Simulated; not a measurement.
# The 1T-NiSe2 bilayer (AA) under a gate, part 2 of 2

Wanted: Fermi level and gate voltage of the 1T-NiSe2 bilayer (AA) as it is charged.

Plane-wave DFT, PBE-D3(BJ), built-in PAW.

So far. Step 10 (Gated layer, added electrons -6×10¹³ per cm²): Against the uncharged case this takes -4.23 V.

### Step 11. Gated layer, added electrons -10×10¹³ per cm²

Contents of input.yaml:

```yaml
crystal:
  lattice:
    - [3.5275727638, 0.0, 0.0]
    - [-1.7637863819, 3.0549676271, 0.0]
    - [0.0, 0.0, 44.8808097531]
  atoms:
    - { symbol: Se, position: [0.6666666667, 0.3333333333, 0.4188872728] }
    - { symbol: Ni, position: [0.0, 0.0, 0.4468813011] }
    - { symbol: Se, position: [0.3333333333, 0.6666666667, 0.4740391839] }
    - { symbol: Se, position: [0.6666666667, 0.3333333333, 0.5259608161] }
    - { symbol: Ni, position: [0.0, 0.0, 0.5531186989] }
    - { symbol: Se, position: [0.3333333333, 0.6666666667, 0.5811127272] }
  periodic: [true, true, false]
  symmetry: { detect: true }
total_charge: 0.107766
kpoints:
  mp_grid: { grid: [48, 48, 1] }
  band_path:
    path: [[0, 0, 0], [0.5, 0, 0], [0.33333333, 0.33333333, 0], [0, 0, 0]]
    npoints: 16
hamiltonian:
  xc: pbe
  dispersion: d3bj
scf:
  occupations: { method: fermi_dirac, width: 0.02585 }
  convergence: { dr2_threshold: 1.0e-10 }
output:
  forces: true
  eigenvalues: true
  dos: { projected: true, e_range: [-3, 3], de: 0.01 }
  write_potential: true
  write_density: true
  volumetric_format: npy
  elf: true
external_charges:
  - { charge: 0, barrier: 10, axis: 3, height: 29.581, sigma: 0.25 }
  - { charge: -0.107766, axis: 3, height: 31.081, sigma: 0.5 }
```

On the command line:

```
> dft run input.yaml --threads 4 --pin off --max-ram 16384MiB --backend cpu --events-out ev --progress --plain --runs-dir out
```

Elapsed: 8.9 min, on 4 threads of Arm Neoverse V1, shared host; peak memory 3.8 GiB.

The density of states has structure finer than the step of the table below, so its rows give means over 0.2 eV, whole bins alone (the curve runs from -3 to 1.99 eV). Peaks (eV: height): -2.61: 10.6, -2.16: 31.2, -1.81: 18.3, -1.59: 16.4, 0.94: 18.1, 1.20: 11.0, 1.65: 9.18.

Table of density of states by energy, zero at the Fermi level; means over each step:

| energy (eV) | density of states (states/eV a cell) |
| --- | --- |
| -2.8 | 6.19 |
| -2.6 | 7.81 |
| -2.4 | 4.14 |
| -2.2 | 18.2 |
| -2.0 | 8.59 |
| -1.8 | 9.71 |
| -1.6 | 7.63 |
| -1.4 | 5.47 |
| -1.2 | 5.92 |
| -1.0 | 4.49 |
| -0.8 | 3.20 |
| -0.6 | 2.53 |
| -0.4 | 2.08 |
| -0.2 | 1.99 |
| 0.0 | 2.51 |
| 0.2 | 4.36 |
| 0.4 | 3.92 |
| 0.6 | 3.30 |
| 0.8 | 3.28 |
| 1.0 | 5.68 |
| 1.2 | 6.28 |
| 1.4 | 6.43 |
| 1.6 | 6.12 |
| 1.8 | 0.0864 |

Against the uncharged case this takes -7.11 V.

### Step 12. The series together

This step: plane-wave DFT, PBE-D3(BJ), built-in PAW; charging by gates.

The potential behind each gate is read from every run and counted from the uncharged case.

Voltage on the gate against the layer's Fermi level, from the uncharged case. Gate voltage against added electrons:

| added electrons (10¹³ per cm²) | gate voltage (V) |
| --- | --- |
| -10.00 | -7.11 |
| -6.00 | -4.23 |
| -3.00 | -2.10 |
| -1.00 | -0.697 |
| 0.00 | 0 |
| 1.00 | 0.694 |
| 3.00 | 2.07 |
| 6.00 | 4.09 |
| 10.00 | 6.71 |

Charge step over voltage step between neighbouring densities. Table of total capacitance by added electrons:

| added electrons (10¹³ per cm²) | total capacitance (µF/cm²) |
| --- | --- |
| -8.00 | 2.23 |
| -4.50 | 2.26 |
| -2.00 | 2.28 |
| -0.50 | 2.30 |
| 0.50 | 2.31 |
| 2.00 | 2.33 |
| 4.50 | 2.37 |
| 8.00 | 2.45 |

Work function of the face away from the gate. The work function of the far face by added electrons:

```csv
added electrons (1e13 /cm²),work function of the far face (eV)
-10.00,5.02
-6.00,5.02
-3.00,5.02
-1.00,5.03
0.00,5.03
1.00,5.03
3.00,5.03
6.00,5.04
10.00,5.04
```

By hand: 10¹³ electrons per cm² are 0.001 e/Å², which by Gauss's law end a field of 0.181 V/Å. At 10×10¹³ holes per cm² the field towards a gate is 1.810 V/Å, which over the 5 Å from the outer atoms would drop 9.05 V; the run needs 7.11 V.

### Step 13. A changed input: basis.xc_grid = 3

This step: plane-wave DFT, PBE-D3(BJ), built-in PAW.

A run with a changed input: it repeats the earlier run at 1 × 10¹³ added electrons per cm² with basis.xc_grid to 3.

input.yaml, the sections that differ from step 11:

```yaml
total_charge: -0.010777
kpoints:
  mp_grid: { grid: [48, 48, 1] }
output:
  forces: true
  eigenvalues: true
  write_potential: true
  write_density: true
  volumetric_format: npy
external_charges:
  - { charge: 0, barrier: 10, axis: 3, height: 29.581, sigma: 0.25 }
  - { charge: 0.010777, axis: 3, height: 31.081, sigma: 0.5 }
basis:
  xc_grid: 3
# crystal, hamiltonian, scf: as in step 11
```

Elapsed: 6.5 min, on 4 threads; peak memory 4 GiB.

This step gave:

| Property | Result |
| --- | --- |
| energy at zero smearing | -33559.3502 eV |
| potential beyond the upper barrier and gate, less the barrier, from the Fermi level | 4.290 eV |

| quantity | this run | earlier run | difference |
| --- | --- | --- | --- |
| potential beyond the upper barrier and gate, less the barrier, from the Fermi level (eV) | 4.290 | 4.290 | 0 |

Nothing in the table moves by 0.01 in its unit.

### Step 14. The same run with other settings

An input spoilt on purpose, to show how the run answers: it repeats the earlier run at 1 × 10¹³ added electrons per cm² with crystal.atoms[0].symbol from Se to se, and scf.max_iter set to 50.

input.yaml: that of step 13 with these lines changed.

```diff
@@ -6,3 +6,3 @@
   atoms:
-    - { symbol: Se, position: [0.6666666667, 0.3333333333, 0.4188872728] }
+    - { symbol: se, position: [0.6666666667, 0.3333333333, 0.4188872728] }
     - { symbol: Ni, position: [0.0, 0.0, 0.4468813011] }
@@ -23,2 +23,3 @@
   convergence: { dr2_threshold: 1.0e-10 }
+  max_iter: 50
 output:
@@ -32,3 +33 @@
   - { charge: 0.010777, axis: 3, height: 31.081, sigma: 0.5 }
-basis:
-  xc_grid: 3
```

Elapsed: 0.02 s, on 4 threads; peak memory 0.02 GiB.

The input was rejected at the start.

The program's message: “Error: YAML parse error: error: line 7 column 17: `se` is not an element symbol (H … Og, case-exact)”

The fault put into the input: an unknown element.

### Step 15. Summary of results

| Property | Result |
| --- | --- |
| gap with uncharged gates | none |
| gate voltage at 10×10¹³ holes per cm² | -7.11 V |
| gate voltage at 10×10¹³ electrons per cm² | +6.71 V |
| total capacitance near 8×10¹³ holes per cm² | 2.23 µF/cm² |

**Reading.** Putting 10×10¹³ holes per cm² on the layer takes -7.11 V on the gate; how far the Fermi level moves against the bands is taken for single layers without spin and with an even electron count alone. Plates 5 Å apart would give 1.77 µF/cm² in vacuum; the computed total runs from 2.2 to 2.45 µF/cm². A value over that of the plates means that the screening charge has its centre outside the outer atoms; a low density of states works the other way. Few carriers sample few k-points, so the slopes at the lowest densities depend on the mesh and on the temperature. The gates are charged sheets behind model barriers, not atoms. The main runs have no spin polarisation; a magnetic state could lie lower and would change these results. Spin-orbit coupling is left out. After relaxation neighbouring layers come as close as 2.3 Å along the normal, so they are bonded in part and no longer a van der Waals stack.

[Logs are printed without paths, hosts, clocks, repeated set-up lines and the standing remarks that a program may print on its own settings, such as how far it seeks lower states.]

[Hosts, paths, dates, database ids (printed as entryN), source tags and the programs' standing remarks are cut or masked in the printed files.]

[Maps of the electrostatic potential energy from the program leave out the sawtooth potential of an applied field or a dipole correction, so their vacuum need not be flat; planar profiles and work functions include it.]
